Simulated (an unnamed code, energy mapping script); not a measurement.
## Spin model of MnH2O2 monolayer from collinear orders (strain in the xy plane -2 %)

Wanted: the magnetic order of MnH2O2 monolayer, its couplings and an estimate of its ordering temperature, by LDA+U (4.4 eV).

Calculated with the unnamed code; LDA with U = 4.4 eV on Mn d, ortho-atomic projectors; plane waves, U on orthogonalised atomic orbitals unless named otherwise, collinear spin, no spin–orbit coupling.

## Step 1: Starting point

The cell holds 5 atoms: 1 Mn, 2 O and 2 H. Its edges and angles: a = 3.185 Å, b = 3.185 Å, c = 18.996 Å, α = 90.0°, β = 90.0°, γ = 120.0°. It derives from MnH2O2. one layer cut from the bulk crystal, unrelaxed, 15 A of vacuum. Vacuum lies along c.

This cell differs from the given one by: strain in the xy plane -2 %. Atoms follow the cell and are not relaxed.

The U corrects the self-interaction that lets semilocal functionals spread d and f electrons too far. Its value here is typed, not computed.

## Step 2: A run to fix the orbital filling

A corrected shell can settle in several orbital fillings. One parallel run, with an occupation width a fifth wider than the orders use, therefore is to supply the occupation matrices. All orders start from them.

Contents of input.yaml:

```yaml
crystal:
  lattice:
    - [3.1850002479, 0.0, 0.0]
    - [-1.5925001235, 2.7582911254, 0.0]
    - [0.0, 0.0, 18.99616]
  atoms:
    - { symbol: Mn, position: [0.0, 0.0, 0.5], spin: 4.5 }
    - { symbol: O, position: [0.666666667, 0.333333333, 0.553299] }
    - { symbol: O, position: [0.333333333, 0.666666667, 0.446701] }
    - { symbol: H, position: [0.333333333, 0.666666667, 0.394817] }
    - { symbol: H, position: [0.666666667, 0.333333333, 0.605183] }
magnetization:
  spin_polarized: true
kpoints:
  mp_grid: { grid: [9, 9, 1] }
hamiltonian:
  xc: lda
  hubbard:
    sites: [{ species: Mn, l: d, u_eff: 4.4 }]
    projectors: ortho-atomic
scf:
  occupations: { method: fermi_dirac, width: 0.036 }
output:
  eigenvalues: true
```

On the command line:

```bash
$ dft run input.yaml --threads 4 --pin off --max-ram 8192MiB --backend cpu --events-out ev --progress --plain --runs-dir out
```

Numbers of over 12 decimals in the logs are rounded to 6 here.

Log:

```text
Engine: dft, aarch64-unknown-linux-gnu
Pseudopotentials: kind: paw
Pseudopotential: Mn, paw, valence charge 15, recommended cutoff 420 eV (normal), Mn.paw
Pseudopotential: O, paw, valence charge 6, recommended cutoff 420 eV (normal), O.paw
Pseudopotential: H, paw, valence charge 1, recommended cutoff 420 eV (normal), H.paw
Functional definition: SPW92
  exchange = slater_x
  correlation = pw_c
Crystal: 5 atoms, lattice volume = 166.884 Å³
Basis set: ecut = 420 eV, 3267 PW (Γ)
Bands: 22, of which v1, the nominal top of the filled ones, is band 15 counted from 1 (14 counted from 0)
Symmetry: 12 space group operations
Space group: P-3m1 (ITA 164), of the structure as read, at distance tolerance 5.5e-5 Å
Magnetic group: BNS 164.85 (UNI 1315), of the structure as read, at distance tolerance 5.5e-5 Å
k-points: 12 of 81
Non-local potential: Mn, projectors of the file, l = 0: 3, l = 1: 2, l = 2: 3, l = 3: 1
Non-local potential: O, projectors of the file, l = 0: 2, l = 1: 2, l = 2: 1
Non-local potential: H, projectors of the file, l = 0: 2, l = 1: 1
PAW form: soft (Blöchl's): semilocal exchange-correlation on the pseudo side does not see the compensation charge
PAW frozen core: Mn, regenerated for the run's functional, and the local potential with it (the file was generated under x = pbe(κ = 0.804, μ = 0.219515), c = pbe(β = 0.066725))
PAW frozen core: O, regenerated for the run's functional, and the local potential with it (the file was generated under x = pbe(κ = 0.804, μ = 0.219515), c = pbe(β = 0.066725))
PAW one-centre angular grid: Mn, 590 points (default); XC on 64 Gauss nodes
PAW one-centre angular grid: O, 110 points (default); XC on 64 Gauss nodes
PAW one-centre angular grid: H, 110 points (default); XC on 64 Gauss nodes
Initial density: superposition of atomic densities (neutral atoms: chi_scale 0, normalization atom)
Starting moments: Σ|m| = 4.5 μB on 1 of 5 sites
Initial wavefunctions: pseudopotential atomic-orbital guess
Functional: x = slater, c = lda
SCF iter   1: F=—  HF=-4985.220569 eV  |F-HF|=—  |Δ(HF+E_count)|=         —  Δρ=4.48e-2 (↑4.48e-2 ↓3.83e-2)  dr2=1.17e1  dr2_m=3.80e-1  M=5.000 μB ∫|m|=5.000 μB  β_m=1.00  ethr=3.10e-3  ⟨swp⟩=7.6  Hψ=2866  notcnv=0
preconditioner: auto → none  [insulator: Δε(μ)=3.812 eV  Ē_g=15.386 eV  σ=0.036 eV  W_gap=1.00  n_scr=12 (ndim 8)  ℏωp=13.2 eV  f_vac=0.672  D(μ)=0.00/eV (n_scr^D=0)  ε∞_Penn≈1.7]
SCF iter   2: F=—  HF=-4981.688833 eV  |F-HF|=—  |Δ(HF+E_count)|=    3.53e0  Δρ=1.34e-2 (↑1.28e-2 ↓1.34e-2)  dr2=7.33e-1  dr2_m=3.38e-3  M=5.000 μB ∫|m|=5.000 μB  β_m=0.30  ethr=3.10e-3  ⟨swp⟩=3.0  Hψ=1199  notcnv=0  defer=57
[...]
SCF iter  17: F=-4981.758203 eV  HF=-4981.758203 eV  |F-HF|=2.73e-12  |Δ(HF+E_count)|=  1.00e-11  Δρ=3.39e-8 (↑3.39e-8 ↓1.28e-8)  dr2=1.33e-12  dr2_m=5.40e-13  M=5.000 μB ∫|m|=5.000 μB  β_m=0.58  ethr=1.00e-12  ⟨swp⟩=1.0  Hψ=1110  notcnv=0
iter 18 did not close the SCF: its close was put off for the readings that it lacked (scf_convergence_deferred on its scf_iter line)
SCF iter  18: F=-4981.758203 eV  HF=-4981.758203 eV  |F-HF|=1.09e-11  |Δ(HF+E_count)|=  9.09e-13  Δρ=1.53e-8 (↑1.53e-8 ↓9.37e-9)  dr2=3.04e-13  dr2_m=1.27e-13  M=5.000 μB ∫|m|=5.000 μB  β_m=0.49  ethr=1.00e-12  ⟨swp⟩=1.0  Hψ=1110  notcnv=0
iter 19 did not close the SCF: its close was put off for the readings that it lacked (scf_convergence_deferred on its scf_iter line)
SCF iter  19: F=-4981.758203 eV  HF=-4981.758203 eV  |F-HF|=8.19e-12  |Δ(HF+E_count)|=  5.46e-12  Δρ=5.28e-9 (↑5.28e-9 ↓2.30e-9)  dr2=3.32e-14  dr2_m=1.52e-14  M=5.000 μB ∫|m|=5.000 μB  β_m=0.70  ethr=1.00e-12  ⟨swp⟩=1.0  Hψ=1110  notcnv=0
SCF iter  20: F=-4981.758203 eV  HF=-4981.758203 eV  |F-HF|=1.00e-11  |Δ(HF+E_count)|=  2.73e-12  Δρ=3.71e-9 (↑1.61e-9 ↓3.71e-9)  dr2=3.11e-14  dr2_m=2.62e-15  M=5.000 μB ∫|m|=5.000 μB  ethr=1.00e-12  ⟨swp⟩=1.0  Hψ=1110  notcnv=0
SCF 1 converged in 20 iterations: F = -4981.758203 eV  dr2 = 3.11e-14
[...]
SCF converged after 20 iterations
Magnetization: 5.0000 μB (17.0000 up, 12.0000 down)
Absolute magnetization: 5.0000 μB (∫|ρ↑−ρ↓|, with the PAW one-centre terms)
Spin contamination: 0.0050 ħ² per cell (⟨S²⟩ above its minimum at these occupations)
Per-site moments (μB) at R_I (Å): [(4.133786, 0.865908), (0.033551, 0.406559), (0.033551, 0.406559), (0.00484256, 0.406559), (0.00484256, 0.406559)]
Free energy (F): -4981.758203 eV
Harris-Foulkes:  -4981.758203 eV  (|F-HF|=1.00e-11)
Internal energy: -4981.758188 eV  (E = F + TS)
E sigma→0 (E₀):  -4981.758196 eV
Entropy (-TS):   -0.000015 eV (-0.003 meV/atom)
Fermi energy:    0.457894 eV
--- Per-component energies (eV) ---
  E_band       = -589.529505
  E_kinetic    = 676.702468
  E_local      = -21982.712453  (includes V_loc(G=0)·N_el)
  E_nonlocal   = 363.444761
  E_hartree    = 10548.881561
  E_xc         = -271.387935
  E_vxc        = -349.440009  (∫ρ·V_xc dr)
  E_hubbard    = 0.686404  (on-site DFT+U / exact-exchange correction)
  E_vhub       = -10.233459  (the Hubbard potential's part of the band-sum identity)
  E_paw        = -1546.029083  (= ΣΔE_a)
  E_vpaw       = -385.056620  (= ΣTr[D̂ρ^β])
  E_aug_tail   = 0.002671  (compensation charges beyond the density's cutoff)
  E_ewald      = 7228.075621
  E_core_change = 0.577796  (= ΣΔE_core)
  E_smearing   = -0.000015  (= −TS)
  E_closure    = -0.000000  (closes the sum)
  Σ components = -4981.758203   (vs F -4981.758203, Δ=0.00e0)
--- Band table (eV; the first three rows and the last of 24) ---
  k-point 0 ↑: bands = [... 11 lower, -3.6068, -3.1883, -2.8388, -2.8388, 0.1976, 0.1976, 0.6796, 1.2429, ... 3 higher]
  k-point 1 ↑: bands = [... 11 lower, -3.8733, -3.3235, -2.7154, -2.6238, -0.2124, 0.1260, 1.0288, 1.5445, ... 3 higher]
  k-point 2 ↑: bands = [... 11 lower, -4.2142, -3.4459, -2.6299, -2.4588, -0.8723, 0.0068, 1.8547, 2.2233, ... 3 higher]
  k-point 11 ↓: bands = [... 11 lower, -3.6753, 4.5188, 4.6874, 4.6874, 5.6327, 5.6327, 6.5045, 6.5045, ... 3 higher]
Occupation matrices written to <dir>
```

Wall time 3.5 s (4 threads of Arm Neoverse V1, shared host); peak memory 0.45 GiB.

In the SCF lines HF is the Harris–Foulkes energy and dr2 the Hartree energy of the density residual, in eV; the loop may stop once dr2 is under the threshold and the program's other checks hold. Hψ counts applications of the Hamiltonian.

Numbers from this step:

```
final state                       : ferromagnetic
electrons in the corrected shells : 5.276 e
largest moment                    : 4.134 μB
```

## Step 3: Run 1 (parallel; cell A, 10 atoms)

The parallel order is the zero of energy for this cell and mesh.

Contents of input.yaml:

```yaml
crystal:
  lattice:
    - [3.1850002479, 0.0, 0.0]
    - [-3.185000247, 5.5165822508, 0.0]
    - [0.0, 0.0, 18.99616]
  atoms:
    - { symbol: Mn, position: [0.0, 0.0, 0.5], spin: 4.5 }
    - { symbol: Mn, position: [0.0, 0.5, 0.5], spin: 4.5 }
    - { symbol: O, position: [0.666666667, 0.166666666, 0.553299] }
    - { symbol: O, position: [0.666666667, 0.666666667, 0.553299] }
    - { symbol: O, position: [0.333333333, 0.333333334, 0.446701] }
    - { symbol: O, position: [0.333333333, 0.833333333, 0.446701] }
    - { symbol: H, position: [0.333333333, 0.333333334, 0.394817] }
    - { symbol: H, position: [0.333333333, 0.833333333, 0.394817] }
    - { symbol: H, position: [0.666666667, 0.166666666, 0.605183] }
    - { symbol: H, position: [0.666666667, 0.666666667, 0.605183] }
magnetization:
  spin_polarized: true
kpoints:
  mp_grid: { grid: [10, 5, 1] }
hamiltonian:
  xc: lda
  hubbard:
    sites:
      - { species: Mn, l: d, u_eff: 4.4 }
      - { site: 0, l: d, u_eff: 4.4, starting_ns: [{ spin: up, occupation_matrix: mn1_major }, { spin: down, occupation_matrix: mn1_minor }] }
      - { site: 1, l: d, u_eff: 4.4, starting_ns: [{ spin: up, occupation_matrix: mn1_major }, { spin: down, occupation_matrix: mn1_minor }] }
    projectors: ortho-atomic
    occupation_matrices:
      mn1_major:
        matrix:
          - [0.996, 0.0, 0.0, 0.0, 0.0]
          - [0.0, 0.995, 0.0, 0.0, 0.004]
          - [0.0, 0.0, 0.995, 0.004, 0.0]
          - [0.0, 0.0, 0.004, 0.991, 0.0]
          - [0.0, 0.004, 0.0, 0.0, 0.991]
      mn1_minor:
        matrix:
          - [0.017, 0.0, 0.0, 0.0, 0.0]
          - [0.0, 0.082, 0.0, 0.0, -0.041]
          - [0.0, 0.0, 0.082, -0.041, 0.0]
          - [0.0, 0.0, -0.041, 0.064, 0.0]
          - [0.0, -0.041, 0.0, 0.0, 0.064]
scf:
  occupations: { method: fermi_dirac, width: 0.03 }
output:
  eigenvalues: true
```

Log:

```text
[...]
Crystal: 10 atoms, lattice volume = 333.769 Å³
Basis set: ecut = 420 eV, 6535 PW (Γ)
Bands: 44, of which v1, the nominal top of the filled ones, is band 29 counted from 1 (28 counted from 0)
Symmetry: 8 space group operations
[...]
k-points: 18 of 50
[...]
Starting moments: Σ|m| = 9 μB on 2 of 10 sites
[...]
SCF iter   1: F=—  HF=-9970.513181 eV  |F-HF|=—  |Δ(HF+E_count)|=         —  Δρ=4.49e-2 (↑4.49e-2 ↓3.80e-2)  dr2=2.33e1  dr2_m=7.52e-1  M=10.000 μB ∫|m|=10.000 μB  β_m=1.00  ethr=3.10e-3  ⟨swp⟩=8.6  Hψ=7629  notcnv=0  defer=1
[...]
spin=Collinear: Resta preconditioning applied to the charge; magnetization (m = ρ↑ − ρ↓) channel mixes plain (no charge-response kernel on spin).
SCF iter   2: F=—  HF=-9964.007961 eV  |F-HF|=—  |Δ(HF+E_count)|=    6.51e0  Δρ=1.43e-2 (↑1.43e-2 ↓1.40e-2)  dr2=3.21e0  dr2_m=5.18e-3  M=10.000 μB ∫|m|=10.000 μB  β_m=0.30  ethr=3.10e-3  ⟨swp⟩=3.3  Hψ=3358  notcnv=0  defer=197
[...]
SCF iter  19: F=-9963.515941 eV  HF=-9963.515941 eV  |F-HF|=3.09e-11  |Δ(HF+E_count)|=  3.64e-12  Δρ=8.04e-10 (↑8.04e-10 ↓4.54e-10)  dr2=3.45e-15  dr2_m=3.21e-16  M=10.000 μB ∫|m|=10.000 μB  ethr=1.00e-12  ⟨swp⟩=1.0  Hψ=3113  notcnv=0
SCF 1 converged in 19 iterations: F = -9963.515941 eV  dr2 = 3.45e-15
[...]
SCF converged after 19 iterations
Magnetization: 10.0000 μB (34.0000 up, 24.0000 down)
Absolute magnetization: 10.0001 μB (∫|ρ↑−ρ↓|, with the PAW one-centre terms)
[...]
Per-site moments (μB) at R_I (Å): [(4.133759, 0.865908), (4.133759, 0.865908), (0.033541, 0.406559), (0.033541, 0.406559), (0.033541, 0.406559), (0.033541, 0.406559), (0.004843, 0.406559), (0.004843, 0.406559), (0.004843, 0.406559), (0.004843, 0.406559)]
Free energy (F): -9963.515941 eV
[...]
Internal energy: -9963.515934 eV  (E = F + TS)
E sigma→0 (E₀):  -9963.515937 eV
Entropy (-TS):   -0.000006 eV (-0.001 meV/atom)
Fermi energy:    0.453841 eV
[...]
--- Specified on-site occupations, and those of the state reported ---
  electrons in the specified blocks: 10.5540 specified, 10.5511 found
  site 1 (l=d) ↑: largest change of an orbital's occupation 0.0006; electrons 4.9680 specified, 4.9673 found; spectral distance 0.0009
[...]
site 0 (l=d) ↓: largest change of an orbital's occupation 0.0005; electrons 0.3090 specified, 0.3083 found; spectral distance 0.0008
[...]
--- Band table (eV; the first three rows and the last of 36) ---
  k-point 0 ↑: bands = [... 25 lower, -3.1891, -3.1376, -2.8394, -2.8394, -2.7650, -1.1932, 0.0364, 0.1969, ... 11 higher]
  k-point 1 ↑: bands = [... 25 lower, -3.3110, -2.8816, -2.7291, -2.7128, -2.6532, -1.2280, -0.1479, 0.0118, ... 11 higher]
  k-point 2 ↑: bands = [... 25 lower, -3.4215, -2.6411, -2.6314, -2.5523, -2.4673, -1.1623, -0.7537, -0.0203, ... 11 higher]
  k-point 17 ↓: bands = [... 25 lower, 4.0552, 4.2828, 4.2828, 4.4400, 4.4400, 4.8797, 4.8797, 5.2664, ... 11 higher]
Occupation matrices written to <dir>
```

Wall time 21 s (4 threads); peak memory 0.94 GiB; 74 s of CPU time.

Spin moment in the sphere by atom:

| atom | spin moment in the sphere (μB) |
| --- | --- |
| Mn1 | 4.13 |
| Mn2 | 4.13 |
| O3 | 0.03 |
| O4 | 0.03 |
| O5 | 0.03 |
| O6 | 0.03 |
| H7 | 0.00 |
| H8 | 0.00 |
| H9 | 0.00 |
| H10 | 0.00 |

The run ends ferromagnetic.

## Step 4: Compensated +− start in cell A (10 atoms)

This order reverses 4 of the 6 neighbours at 3.19 Å, 4 of the 6 neighbours at 5.52 Å and 0 of the 6 neighbours at 6.37 Å, counted for an average magnetic atom.

input.yaml, as its differences from that of step 3:

```diff
@@ -7,3 +7,3 @@
     - { symbol: Mn, position: [0.0, 0.0, 0.5], spin: 4.5 }
-    - { symbol: Mn, position: [0.0, 0.5, 0.5], spin: 4.5 }
+    - { symbol: Mn, position: [0.0, 0.5, 0.5], spin: -4.5 }
     - { symbol: O, position: [0.666666667, 0.166666666, 0.553299] }
@@ -26,3 +26,3 @@
       - { site: 0, l: d, u_eff: 4.4, starting_ns: [{ spin: up, occupation_matrix: mn1_major }, { spin: down, occupation_matrix: mn1_minor }] }
-      - { site: 1, l: d, u_eff: 4.4, starting_ns: [{ spin: up, occupation_matrix: mn1_major }, { spin: down, occupation_matrix: mn1_minor }] }
+      - { site: 1, l: d, u_eff: 4.4, starting_ns: [{ spin: up, occupation_matrix: mn1_minor }, { spin: down, occupation_matrix: mn1_major }] }
     projectors: ortho-atomic
```

Log:

```text
[...]
Crystal: 10 atoms, lattice volume = 333.769 Å³
Basis set: ecut = 420 eV, 6535 PW (Γ)
Bands: 44, of which v1, the nominal top of the filled ones, is band 29 counted from 1 (28 counted from 0)
Symmetry: 4 space group operations
[...]
k-points: 18 of 50
[...]
Starting moments: Σ|m| = 9 μB on 2 of 10 sites
Starting magnetic order: antiferromagnet; a translation exchanges its spin sublattices: spin-degenerate at every k-point
[...]
the translation (0, 0.5, 0) carries every atom to within crystal.symmetry.tolerance of an atom of its element with the starting moment reversed, but both spin channels are solved: the dense FFT box has an odd point count along it
SCF iter   1: F=—  HF=-9970.525605 eV  |F-HF|=—  |Δ(HF+E_count)|=         —  Δρ=4.15e-2 (↑4.15e-2 ↓4.15e-2)  dr2=2.33e1  dr2_m=7.38e-1  M=0.000 μB ∫|m|=9.686 μB  β_m=1.00  ethr=3.10e-3  ⟨swp⟩=7.8  Hψ=7579  notcnv=0  defer=16
[...]
SCF iter  13: F=-9963.528884 eV  HF=-9963.528884 eV  |F-HF|=1.46e-11  |Δ(HF+E_count)|=   2.18e-7  Δρ=2.64e-7 (↑2.17e-7 ↓2.64e-7)  dr2=7.78e-11  dr2_m=1.46e-10  M=-0.000 μB ∫|m|=9.627 μB  ethr=1.57e-12  ⟨swp⟩=3.9  Hψ=5898  notcnv=0
SCF 1 converged in 13 iterations: F = -9963.528884 eV  dr2 = 7.78e-11
[...]
SCF converged after 13 iterations
Magnetization: -0.0000 μB (29.0000 up, 29.0000 down)
Absolute magnetization: 9.6282 μB (∫|ρ↑−ρ↓|, with the PAW one-centre terms)
[...]
Per-site moments (μB) at R_I (Å): [(4.125256, 0.865908), (-4.125256, 0.865908), (0.010938, 0.406559), (-0.010938, 0.406559), (-0.010938, 0.406559), (0.010938, 0.406559), (-0.00148632, 0.406559), (0.00148632, 0.406559), (0.00148632, 0.406559), (-0.00148632, 0.406559)]
Free energy (F): -9963.528884 eV
[...]
Internal energy: -9963.528884 eV  (E = F + TS)
E sigma→0 (E₀):  -9963.528884 eV
Entropy (-TS):   -0.000000 eV (-0.000 meV/atom)
Fermi energy:    0.429755 eV
[...]
--- Specified on-site occupations, and those of the state reported ---
  electrons in the specified blocks: 10.5540 specified, 10.5568 found
[...]
--- Band table (eV; the first three rows and the last of 36) ---
  k-point 0 ↑: bands = [... 25 lower, -2.7101, -2.6540, -0.4088, -0.0154, 0.7977, 1.3159, 2.5177, 3.3176, ... 11 higher]
  k-point 1 ↑: bands = [... 25 lower, -2.6168, -2.4664, -0.5875, 0.0012, 1.0715, 1.4999, 2.7267, 3.5003, ... 11 higher]
  k-point 2 ↑: bands = [... 25 lower, -2.5663, -2.3549, -0.8780, 0.0284, 1.7457, 1.9970, 2.6739, 2.8450, ... 11 higher]
  k-point 17 ↓: bands = [... 25 lower, -2.9796, -2.5081, -0.7994, -0.5502, 4.0726, 4.1998, 4.3978, 4.5105, ... 11 higher]
Occupation matrices written to <dir>
```

Run time: 19 s. Hardware: 4 threads; peak memory 0.97 GiB; 67 s of CPU time.

Spin moment in the sphere by atom:

| atom | spin moment in the sphere (μB) |
| --- | --- |
| Mn1 | 4.13 |
| Mn2 | -4.13 |
| O3 | 0.01 |
| O4 | -0.01 |
| O5 | -0.01 |
| O6 | 0.01 |
| H7 | 0.00 |
| H8 | 0.00 |
| H9 | 0.00 |
| H10 | 0.00 |

The run ends antiferromagnetic, 6.47 meV a magnetic atom below the parallel order of its cell.

## Step 5: Order 3: parallel, cell B of 15 atoms

The parallel order again, as the reference for this cell.

Contents of input.yaml:

```yaml
crystal:
  lattice:
    - [3.1850002479, 0.0, 0.0]
    - [-4.7775003704, 8.2748733761, 0.0]
    - [0.0, 0.0, 18.99616]
  atoms:
    - { symbol: Mn, position: [0.0, 0.0, 0.5], spin: 4.5 }
    - { symbol: Mn, position: [0.0, 0.333333333, 0.5], spin: 4.5 }
    - { symbol: Mn, position: [0.0, 0.666666667, 0.5], spin: 4.5 }
    - { symbol: O, position: [0.666666667, 0.111111111, 0.553299] }
    - { symbol: O, position: [0.666666667, 0.444444444, 0.553299] }
    - { symbol: O, position: [0.666666667, 0.777777778, 0.553299] }
    - { symbol: O, position: [0.333333333, 0.222222222, 0.446701] }
    - { symbol: O, position: [0.333333333, 0.555555556, 0.446701] }
    - { symbol: O, position: [0.333333333, 0.888888889, 0.446701] }
    - { symbol: H, position: [0.333333333, 0.222222222, 0.394817] }
    - { symbol: H, position: [0.333333333, 0.555555556, 0.394817] }
    - { symbol: H, position: [0.333333333, 0.888888889, 0.394817] }
    - { symbol: H, position: [0.666666667, 0.111111111, 0.605183] }
    - { symbol: H, position: [0.666666667, 0.444444444, 0.605183] }
    - { symbol: H, position: [0.666666667, 0.777777778, 0.605183] }
magnetization:
  spin_polarized: true
kpoints:
  mp_grid: { grid: [9, 3, 1] }
hamiltonian:
  xc: lda
  hubbard:
    sites:
      - { species: Mn, l: d, u_eff: 4.4 }
      - { site: 0, l: d, u_eff: 4.4, starting_ns: [{ spin: up, occupation_matrix: mn1_major }, { spin: down, occupation_matrix: mn1_minor }] }
      - { site: 1, l: d, u_eff: 4.4, starting_ns: [{ spin: up, occupation_matrix: mn1_major }, { spin: down, occupation_matrix: mn1_minor }] }
      - { site: 2, l: d, u_eff: 4.4, starting_ns: [{ spin: up, occupation_matrix: mn1_major }, { spin: down, occupation_matrix: mn1_minor }] }
    projectors: ortho-atomic
    occupation_matrices:
      mn1_major:
        matrix:
          - [0.996, 0.0, 0.0, 0.0, 0.0]
          - [0.0, 0.995, 0.0, 0.0, 0.004]
          - [0.0, 0.0, 0.995, 0.004, 0.0]
          - [0.0, 0.0, 0.004, 0.991, 0.0]
          - [0.0, 0.004, 0.0, 0.0, 0.991]
      mn1_minor:
        matrix:
          - [0.017, 0.0, 0.0, 0.0, 0.0]
          - [0.0, 0.082, 0.0, 0.0, -0.041]
          - [0.0, 0.0, 0.082, -0.041, 0.0]
          - [0.0, 0.0, -0.041, 0.064, 0.0]
          - [0.0, -0.041, 0.0, 0.0, 0.064]
scf:
  occupations: { method: fermi_dirac, width: 0.03 }
output:
  eigenvalues: true
```

Log:

```text
[...]
Crystal: 15 atoms, lattice volume = 500.653 Å³
Basis set: ecut = 420 eV, 9781 PW (Γ)
Bands: 66, of which v1, the nominal top of the filled ones, is band 44 counted from 1 (43 counted from 0)
Symmetry: 12 space group operations
[...]
k-points: 10 of 27
[...]
Starting moments: Σ|m| = 13.5 μB on 3 of 15 sites
[...]
k-point 1 ↑: bands = [... 40 lower, -2.7466, -2.7152, -2.6297, -2.6237, -2.4586, -1.2065, -0.8721, -0.2123, ... 18 higher]
  k-point 2 ↑: bands = [... 40 lower, -2.7308, -2.7152, -2.6237, -2.5909, -2.4093, -1.1153, -0.9727, -0.2555, ... 18 higher]
  k-point 9 ↓: bands = [... 40 lower, 4.4108, 4.6357, 4.8225, 4.8225, 4.8443, 4.8443, 5.1860, 5.1860, ... 18 higher]
Occupation matrices written to <dir>
[key lines of the parts left out:]
SCF converged after 18 iterations
Magnetization: 15.0000 μB (51.0000 up, 36.0000 down)
Free energy (F): -14945.274605 eV
Fermi energy:    0.453043 eV
```

Run time: 30 s. Hardware: 4 threads; peak memory 1.3 GiB; 1.7 min of CPU time.

The run ends ferromagnetic. For each magnetic atom its energy differs from the parallel run of the first cell by -0.23 meV, an error that one common reference would have brought in.

[end of part 1 of 3]

[Logs and program files are shortened in this print: banners, set-up blocks, solver, clock and traceback lines can be left out without a mark of their own.]

[Logs are printed without paths, hosts, clocks, repeated set-up lines and the standing remarks that a program may print on its own settings, such as how far it seeks lower states.]

[Hosts, paths, dates, database ids (printed as entryN), source tags and the programs' standing remarks are cut or masked in the printed files.]

[Where a cell is said to come from a database of computed structures, the database is the Materials Project.]
